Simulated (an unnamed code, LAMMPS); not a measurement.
# Amorphous Si0.9Ge0.1 (122 atoms): geometry optimisation, part 2 of 3

How does amorphous Si0.9Ge0.1 (122 atoms) relax, and what do bonds, charges and levels look like afterwards?

unnamed code; Kohn-Sham DFT, PBE, PAW (set soft_2), plane waves.

The cell: 110 Si and 12 Ge. The quench rate of 200 K/ps is orders of magnitude faster than experiment. The network of bonds at the start is that of the classical potential that made the cell. Only the Γ point is sampled, in a cell whose shortest periodic width is 14 Å.

So far. Step 3 (Single point at the start): Neighbours are counted within 2.88 Å (Si-Si), 2.93 Å (Si-Ge), 2.64 Å (Ge-Ge).

### Step 4. Relaxation

The atoms are relaxed in the fixed cell, aiming at the force tolerance of the input.

Contents of input.yaml:

```yaml
crystal:
  lattice:
    - [13.6169, 0.0, 0.0]
    - [0.0, 13.6169, 0.0]
    - [0.0, 0.0, 13.6169]
  atoms:
    [... the 122 atom lines of step 3 ...]
kpoints:
  mp_grid: { grid: [1, 1, 1] }
hamiltonian:
  xc: pbe
scf:
  occupations: { method: fermi_dirac, width: 0.05 }
output:
  forces: true
relax:
  f_tol: 0.05
  max_steps: 200
```

Command:

```sh
dft run input.yaml --threads 4 --pin off --max-ram 8192MiB --backend cpu --events-out ev --progress --plain --runs-dir out
```

The log of the run:

```text
[...]
Crystal: 122 atoms, lattice volume = 2524.845 Å³
Basis set: ecut = 420 eV, 49317 PW (Γ), exchange–correlation on 192×192×192 points (8 copies of the dense FFT grid, shifted against one another)
Bands: 426, of which v1, the nominal top of the filled ones, is band 304 counted from 1 (303 counted from 0)
Symmetry: 1 space group operations
[...]
k-points: 1
[...]
SCF iter   1: F=—  HF=-121438.026820 eV  |F-HF|=—  |Δ(HF+E_count)|=         —  Δρ=3.58e-3  dr2=1.39e0  ethr=1.77e-3  ⟨swp⟩=6.0  Hψ=1872  notcnv=0  defer=47
[...]
SCF iter   7: F=-121437.869734 eV  HF=-121437.869741 eV  |F-HF|=7.46e-6  |Δ(HF+E_count)|=   4.13e-5  Δρ=1.72e-5  dr2=3.32e-5  ethr=1.03e-8  ⟨swp⟩=2.0  Hψ=1386  notcnv=0
SCF 1 converged in 7 iterations: F = -121437.869734 eV  dr2 = 3.32e-5
[...]
relax step   1: F+E_penalty+E_count = -121437.86973389 eV  Δ(F+E_penalty+E_count) = +0.000e0 eV  max|allowed force component| = 1.793e0 eV/Å  Δτ_max = 0.0000 Å  (7 SCF iters, dr2 threshold 6.25e-5 eV, accepted)
[...]
relax step   2: F+E_penalty+E_count = -121442.75379558 eV  Δ(F+E_penalty+E_count) = -4.884e0 eV  max|allowed force component| = 7.444e-1 eV/Å  Δτ_max = 0.1996 Å  (7 SCF iters, dr2 threshold 1.00e-4 eV, accepted)
[...]
relax step   3: F+E_penalty+E_count = -121444.09610623 eV  Δ(F+E_penalty+E_count) = -1.342e0 eV  max|allowed force component| = 4.670e-1 eV/Å  Δτ_max = 0.1938 Å  (8 SCF iters, dr2 threshold 3.46e-5 eV, accepted)
relax step   4: F+E_penalty+E_count = -121444.47274746 eV  Δ(F+E_penalty+E_count) = -3.766e-1 eV  max|allowed force component| = 2.341e-1 eV/Å  Δτ_max = 0.2000 Å  (7 SCF iters, dr2 threshold 3.76e-5 eV, accepted)
relax step   5: F+E_penalty+E_count = -121444.68953883 eV  Δ(F+E_penalty+E_count) = -2.168e-1 eV  max|allowed force component| = 2.808e-1 eV/Å  Δτ_max = 0.1950 Å  (8 SCF iters, dr2 threshold 1.38e-5 eV, accepted)
relax step   6: F+E_penalty+E_count = -121444.88126861 eV  Δ(F+E_penalty+E_count) = -1.917e-1 eV  max|allowed force component| = 3.834e-1 eV/Å  Δτ_max = 0.2000 Å  (7 SCF iters, dr2 threshold 1.98e-5 eV, accepted)
relax step   7: F+E_penalty+E_count = -121445.08195535 eV  Δ(F+E_penalty+E_count) = -2.007e-1 eV  max|allowed force component| = 1.664e-1 eV/Å  Δτ_max = 0.1956 Å  (6 SCF iters, dr2 threshold 1.00e-4 eV, accepted)
relax step   8: F+E_penalty+E_count = -121445.24811081 eV  Δ(F+E_penalty+E_count) = -1.662e-1 eV  max|allowed force component| = 1.506e-1 eV/Å  Δτ_max = 0.1949 Å  (8 SCF iters, dr2 threshold 5.21e-6 eV, accepted)
relax step   9: F+E_penalty+E_count = -121445.33712781 eV  Δ(F+E_penalty+E_count) = -8.902e-2 eV  max|allowed force component| = 2.727e-1 eV/Å  Δτ_max = 0.1942 Å  (8 SCF iters, dr2 threshold 4.27e-6 eV, accepted)
relax step  10: F+E_penalty+E_count = -121445.40749415 eV  Δ(F+E_penalty+E_count) = -7.037e-2 eV  max|allowed force component| = 1.354e-1 eV/Å  Δτ_max = 0.0632 Å  (5 SCF iters, dr2 threshold 6.10e-5 eV, accepted)
relax step  11: F+E_penalty+E_count = -121445.49082897 eV  Δ(F+E_penalty+E_count) = -8.333e-2 eV  max|allowed force component| = 2.787e-1 eV/Å  Δτ_max = 0.1073 Å  (7 SCF iters, dr2 threshold 4.51e-6 eV, accepted)
relax step  12: F+E_penalty+E_count = -121445.71106788 eV  Δ(F+E_penalty+E_count) = -2.202e-1 eV  max|allowed force component| = 3.856e-1 eV/Å  Δτ_max = 0.1948 Å  (7 SCF iters, dr2 threshold 1.91e-5 eV, accepted)
relax step  13: F+E_penalty+E_count = -121445.98428060 eV  Δ(F+E_penalty+E_count) = -2.732e-1 eV  max|allowed force component| = 3.331e-1 eV/Å  Δτ_max = 0.1948 Å  (6 SCF iters, dr2 threshold 1.00e-4 eV, accepted)
relax step  14: F+E_penalty+E_count = -121446.19527651 eV  Δ(F+E_penalty+E_count) = -2.110e-1 eV  max|allowed force component| = 4.386e-1 eV/Å  Δτ_max = 0.1952 Å  (6 SCF iters, dr2 threshold 8.28e-5 eV, accepted)
relax step  15: F+E_penalty+E_count = -121446.29637499 eV  Δ(F+E_penalty+E_count) = -1.011e-1 eV  max|allowed force component| = 1.685e-1 eV/Å  Δτ_max = 0.0946 Å  (6 SCF iters, dr2 threshold 1.00e-4 eV, accepted)
relax step  16: F+E_penalty+E_count = -121446.32106555 eV  Δ(F+E_penalty+E_count) = -2.469e-2 eV  max|allowed force component| = 1.995e-1 eV/Å  Δτ_max = 0.0967 Å  (6 SCF iters, dr2 threshold 4.20e-6 eV, accepted)
relax step  17: F+E_penalty+E_count = -121446.36986344 eV  Δ(F+E_penalty+E_count) = -4.880e-2 eV  max|allowed force component| = 1.518e-1 eV/Å  Δτ_max = 0.0780 Å  (6 SCF iters, dr2 threshold 5.88e-6 eV, accepted)
relax step  18: F+E_penalty+E_count = -121446.41311151 eV  Δ(F+E_penalty+E_count) = -4.325e-2 eV  max|allowed force component| = 2.032e-1 eV/Å  Δτ_max = 0.0604 Å  (6 SCF iters, dr2 threshold 1.33e-5 eV, accepted)
relax step  19: F+E_penalty+E_count = -121446.54084117 eV  Δ(F+E_penalty+E_count) = -1.277e-1 eV  max|allowed force component| = 3.285e-1 eV/Å  Δτ_max = 0.1917 Å  (6 SCF iters, dr2 threshold 2.39e-5 eV, accepted)
relax step  20: F+E_penalty+E_count = -121446.70453865 eV  Δ(F+E_penalty+E_count) = -1.637e-1 eV  max|allowed force component| = 3.580e-1 eV/Å  Δτ_max = 0.1946 Å  (6 SCF iters, dr2 threshold 1.00e-4 eV, accepted)
relax step  21: F+E_penalty+E_count = -121446.83457553 eV  Δ(F+E_penalty+E_count) = -1.300e-1 eV  max|allowed force component| = 5.286e-1 eV/Å  Δτ_max = 0.1918 Å  (6 SCF iters, dr2 threshold 1.00e-4 eV, accepted)
relax step  22: F+E_penalty+E_count = -121446.91745343 eV  Δ(F+E_penalty+E_count) = -8.288e-2 eV  max|allowed force component| = 1.724e-1 eV/Å  Δτ_max = 0.0800 Å  (6 SCF iters, dr2 threshold 1.00e-4 eV, accepted)
relax step  23: F+E_penalty+E_count = -121446.88075034 eV  Δ(F+E_penalty+E_count) = +3.670e-2 eV  max|allowed force component| = 3.880e-1 eV/Å  Δτ_max = 0.2000 Å  (7 SCF iters, dr2 threshold 3.16e-6 eV, rejected (line search))
relax step  24: F+E_penalty+E_count = -121446.98727068 eV  Δ(F+E_penalty+E_count) = -6.982e-2 eV  max|allowed force component| = 1.250e-1 eV/Å  Δτ_max = 0.0995 Å  (8 SCF iters, accepted)
relax step  25: F+E_penalty+E_count = -121447.03510807 eV  Δ(F+E_penalty+E_count) = -4.784e-2 eV  max|allowed force component| = 2.205e-1 eV/Å  Δτ_max = 0.0982 Å  (7 SCF iters, accepted)
relax step  26: F+E_penalty+E_count = -121447.11737038 eV  Δ(F+E_penalty+E_count) = -8.226e-2 eV  max|allowed force component| = 3.331e-1 eV/Å  Δτ_max = 0.1470 Å  (6 SCF iters, dr2 threshold 2.56e-5 eV, accepted)
relax step  27: F+E_penalty+E_count = -121447.22657263 eV  Δ(F+E_penalty+E_count) = -1.092e-1 eV  max|allowed force component| = 2.322e-1 eV/Å  Δτ_max = 0.1949 Å  (6 SCF iters, dr2 threshold 1.00e-4 eV, accepted)
relax step  28: F+E_penalty+E_count = -121447.31027939 eV  Δ(F+E_penalty+E_count) = -8.371e-2 eV  max|allowed force component| = 2.543e-1 eV/Å  Δτ_max = 0.1936 Å  (6 SCF iters, dr2 threshold 2.62e-5 eV, accepted)
relax step  29: F+E_penalty+E_count = -121447.34354432 eV  Δ(F+E_penalty+E_count) = -3.326e-2 eV  max|allowed force component| = 2.618e-1 eV/Å  Δτ_max = 0.1159 Å  (6 SCF iters, dr2 threshold 3.14e-5 eV, accepted)
relax step  30: F+E_penalty+E_count = -121447.37247562 eV  Δ(F+E_penalty+E_count) = -2.893e-2 eV  max|allowed force component| = 6.825e-2 eV/Å  Δτ_max = 0.0735 Å  (6 SCF iters, dr2 threshold 6.85e-5 eV, accepted)
relax step  31: F+E_penalty+E_count = -121447.38541537 eV  Δ(F+E_penalty+E_count) = -1.294e-2 eV  max|allowed force component| = 6.599e-2 eV/Å  Δτ_max = 0.0377 Å  (7 SCF iters, accepted)
[...]
relax step  32: F+E_penalty+E_count = -121447.39059886 eV  Δ(F+E_penalty+E_count) = -5.183e-3 eV  max|allowed force component| = 2.662e-2 eV/Å  Δτ_max = 0.0279 Å  (6 SCF iters, accepted)
SCF converged after 6 iterations
Free energy (F): -121447.390599 eV
[...]
Internal energy: -121447.317482 eV  (E = F + TS)
E sigma→0 (E₀):  -121447.354040 eV
Entropy (-TS):   -0.073117 eV (-0.599 meV/atom)
Fermi energy:    6.525445 eV
[...]
--- Forces (eV/Å), atoms counted from 1 ---
  atom   1  Si    -0.00312622    -0.00268716     0.00042843
  atom   2  Si    -0.00103927     0.00446658    -0.00473035
  atom   3  Si     0.00860522    -0.00402825     0.00079930
  atom   4  Si    -0.00194586     0.00206792     0.00242338
  atom   5  Si    -0.00227422    -0.00516155     0.00539267
  atom   6  Si     0.00186514    -0.01146867     0.01030806
  atom   7  Si    -0.00134031    -0.00283248     0.00127985
  atom   8  Si     0.00979934    -0.00110875     0.00167717
  atom   9  Si    -0.00666761     0.00948219     0.00436016
  atom  10  Si    -0.00378406    -0.01180790     0.01911467
  atom  11  Si     0.00706918     0.00486983     0.00027937
  atom  12  Si    -0.00128919     0.00470280    -0.00788901
  atom  13  Si    -0.00014932     0.00118267    -0.00046154
  atom  14  Si    -0.00001413    -0.02561666    -0.02661971
[...]
atom 121  Ge    -0.00889640     0.01246784     0.00238005
  atom 122  Ge     0.00319594     0.00126604    -0.00281543
  max |Σ_I F_I| component: 4.23e-5 eV/Å
--- Relaxed structure (32 steps of the walk, 31 accepted, 0 SCFs on fresh bases) ---
  F+E_penalty+E_count = -121447.39059886 eV   max|allowed force component| = 2.662e-2 eV/Å
  atoms:
    - { symbol: Si, position: [0.579622, 0.532281, 0.058372] }
    - { symbol: Si, position: [0.953801, 0.324815, 0.255940] }
    - { symbol: Si, position: [0.495285, 0.707773, 0.490135] }
    - { symbol: Si, position: [0.265015, 0.770033, 0.639374] }
[...]
- { symbol: Ge, position: [0.117167, 0.309755, 0.194259] }
```

The job ended after 8.8 min (4 threads of Arm Neoverse V2, shared host; peak memory 3.2 GiB; 34 min of CPU time).

Relaxation path (22 of 32):

```
step  energy less that of the first step (eV)  largest force component (eV/Å)
   1                                   0.0000                          1.7926
   2                                  -4.8841                          0.7444
   4                                  -6.6030                          0.2341
   5                                  -6.8198                          0.2808
   7                                  -7.2122                          0.1664
   8                                  -7.3784                          0.1506
  10                                  -7.5378                          0.1354
  11                                  -7.6211                          0.2787
  13                                  -8.1145                          0.3331
  14                                  -8.3255                          0.4386
  16                                  -8.4513                          0.1995
  17                                  -8.5001                          0.1518
  19                                  -8.6711                          0.3285
  20                                  -8.8348                          0.3580
  22                                  -9.0477                          0.1724
  23                                  -9.0110                          0.3880
  25                                  -9.1654                          0.2205
  26                                  -9.2476                          0.3331
  28                                  -9.4405                          0.2543
  29                                  -9.4738                          0.2618
  31                                  -9.5157                          0.0660
  32                                  -9.5209                          0.0266
```

Relaxation step 23 was tried and not accepted.

The atoms that moved most (Å):

| atom | dx | dy | dz | length |
| --- | --- | --- | --- | --- |
| Si36 | 0.622 | -0.626 | 1.015 | 1.345 |
| Si76 | -0.166 | -0.884 | 0.901 | 1.273 |
| Si14 | -0.841 | -0.304 | 0.342 | 0.958 |
| Si32 | -0.227 | -0.665 | -0.640 | 0.951 |
| Si66 | -0.635 | -0.545 | -0.386 | 0.922 |
| Si43 | 0.363 | 0.281 | 0.790 | 0.913 |
| Si10 | -0.441 | -0.395 | 0.676 | 0.899 |
| Si16 | -0.712 | 0.254 | -0.268 | 0.802 |

The relaxation changed the energy by -78.0 meV/atom, and atoms moved by 0.48 Å r.m.s., 1.3 Å at most.

### Step 5. Local order after relaxation

Bonds before and after, by the cutoffs listed below:

| pair | bonds before | bonds after | mean before (Å) | mean after (Å) | spread before (Å) | spread after (Å) |
| --- | --- | --- | --- | --- | --- | --- |
| Si-Si | 209 | 201 | 2.429 | 2.391 | 0.096 | 0.061 |
| Si-Ge | 45 | 41 | 2.482 | 2.448 | 0.133 | 0.065 |
| Ge-Ge | 3 | 3 | 2.555 | 2.512 | 0.141 | 0.049 |

Density 2.60 g/cm³, 20.70 Å³ an atom.

g(r), total and by pair (bins of 0.2 Å):

| r (Å) | total | Si-Si | Si-Ge | Ge-Ge |
| --- | --- | --- | --- | --- |
| 2.20 | 0.10 | 0.13 | 0.00 | 0.00 |
| 2.40 | 5.28 | 5.48 | 4.42 | 4.55 |
| 2.60 | 0.37 | 0.25 | 0.82 | 2.10 |
| 2.80 | 0.12 | 0.13 | 0.09 | 0.00 |
| 3.00 | 0.12 | 0.11 | 0.17 | 0.00 |
| 3.20 | 0.21 | 0.19 | 0.30 | 0.00 |
| 3.40 | 0.78 | 0.74 | 0.98 | 0.00 |
| 3.60 | 1.41 | 1.43 | 1.34 | 2.10 |
| 3.80 | 1.89 | 1.88 | 1.84 | 2.94 |
| 4.00 | 1.53 | 1.58 | 1.46 | 0.00 |
| 4.20 | 1.30 | 1.30 | 1.22 | 3.21 |
| 4.40 | 0.95 | 0.97 | 0.94 | 0.00 |
| 4.60 | 0.85 | 0.90 | 0.58 | 1.27 |
| 4.80 | 0.76 | 0.74 | 0.76 | 1.80 |
| 5.00 | 0.76 | 0.74 | 0.85 | 1.09 |
| 5.20 | 0.78 | 0.79 | 0.76 | 0.50 |
| 5.40 | 0.89 | 0.88 | 0.99 | 0.00 |
| 5.60 | 1.15 | 1.16 | 1.11 | 0.44 |
| 5.80 | 1.13 | 1.15 | 1.04 | 2.05 |
| 6.00 | 1.11 | 1.08 | 1.23 | 1.95 |
| 6.20 | 1.06 | 1.06 | 1.08 | 0.37 |
| 6.40 | 0.84 | 0.81 | 0.95 | 1.01 |
| 6.60 | 0.87 | 0.92 | 0.68 | 0.00 |

Bonds by pair of elements; cutoffs follow the first minimum of g(r), held within bounds set by covalent radii, and pairs that aren't listed don't count as bonded:

```
pair A-B  cutoff (Å)  bonds  mean length (Å)  spread (Å)  shortest (Å)  B about A  A about B
   Si-Si        2.73    201             2.39       0.061          2.28       3.65       3.65
   Si-Ge        2.77     41             2.45       0.065          2.34      0.373       3.42
   Ge-Ge        2.98      3             2.51       0.049          2.46        0.5        0.5
```

How many atoms have how many bonded neighbours:

```
element  mean  3    4  5
     Ge  3.92  1   11  0
     Si  4.03  3  101  6
```

Bond angles, per cent of each kind in bins of 5°:

| angle (°) | Si-Si-Si | Ge-Si-Si | Si-Ge-Si | Ge-Ge-Si |
| --- | --- | --- | --- | --- |
| 55–60 | 0.4 | 0.9 | 0.0 | 0.0 |
| 60–65 | 0.0 | 0.9 | 1.8 | 0.0 |
| 65–70 | 0.4 | 0.9 | 0.0 | 0.0 |
| 70–75 | 0.5 | 0.9 | 0.0 | 0.0 |
| 75–80 | 1.6 | 0.9 | 0.0 | 0.0 |
| 80–85 | 1.5 | 3.5 | 1.8 | 0.0 |
| 85–90 | 4.2 | 8.7 | 1.8 | 0.0 |
| 90–95 | 6.0 | 4.3 | 11.1 | 7.7 |
| 95–100 | 10.7 | 13.0 | 9.3 | 23.1 |
| 100–105 | 15.0 | 18.3 | 7.4 | 7.7 |
| 105–110 | 15.2 | 13.0 | 22.2 | 30.8 |
| 110–115 | 12.8 | 10.4 | 13.0 | 30.8 |
| 115–120 | 11.2 | 9.6 | 7.4 | 0.0 |
| 120–125 | 8.1 | 5.2 | 13.0 | 0.0 |
| 125–130 | 5.4 | 3.5 | 3.7 | 0.0 |
| 130–135 | 2.7 | 1.7 | 1.8 | 0.0 |
| 135–140 | 1.8 | 1.7 | 3.7 | 0.0 |
| 140–145 | 1.6 | 0.0 | 0.0 | 0.0 |
| 145–150 | 0.2 | 0.9 | 0.0 | 0.0 |
| 150–155 | 0.2 | 0.0 | 1.8 | 0.0 |
| 155–160 | 0.2 | 0.0 | 0.0 | 0.0 |
| 160–165 | 0.0 | 0.9 | 0.0 | 0.0 |
| 165–170 | 0.2 | 0.9 | 0.0 | 0.0 |
| 170–175 | 0.2 | 0.0 | 0.0 | 0.0 |

Bond angles (no mean is given where the spread exceeds 20°):

| angle | count | mean (°) | spread (°) |
| --- | --- | --- | --- |
| Si-Si-Si | 553 | 109 | 14.8 |
| Ge-Si-Si | 115 | 106 | 16.9 |
| Si-Ge-Si | 54 | 110 | 15.2 |
| Ge-Ge-Si | 13 | 105 | 7.2 |
| Ge-Si-Ge | 7 | 117 | 18 |

Bond length by coordination (bonds to H left out):

```
element  coordination  atoms  mean bond length (Å)
     Ge             3      1                  2.54
     Ge             4     11                  2.45
     Si             3      3                  2.42
     Si             4    101                  2.39
     Si             5      6                  2.48
```

Rings of the network by King's shortest-path rule, up to 12 atoms, one path for each pair of neighbours; H, halogens, alkali and alkaline-earth atoms are left out:

```
ring size (atoms)  rings  per network atom
                3      2             0.016
                4     12             0.098
                5     48             0.393
                6     88             0.721
                7     62             0.508
                8     18             0.148
```

With the cutoffs above, 92 % of Ge atoms have 4 and 92 % of Si atoms have 4 bonded neighbours. The Si-Si-Si angle averages 109° with a spread of 15°. Rings of 6 atoms are the most common (38 % of those counted); sizes run from 3 to 8.

(Part 2 of 3 ends here.)

[Long decimals in the printed logs are rounded to 6 places.]

[Logs are printed without paths, hosts, clocks, repeated set-up lines and the standing remarks that a program may print on its own settings, such as how far it seeks lower states.]

[Hosts, paths, dates, database ids (printed as entryN), source tags and the programs' standing remarks are cut or masked in the printed files.]

[A walk said to have stopped at its limit may instead have ended on an SCF cycle that didn't converge.]
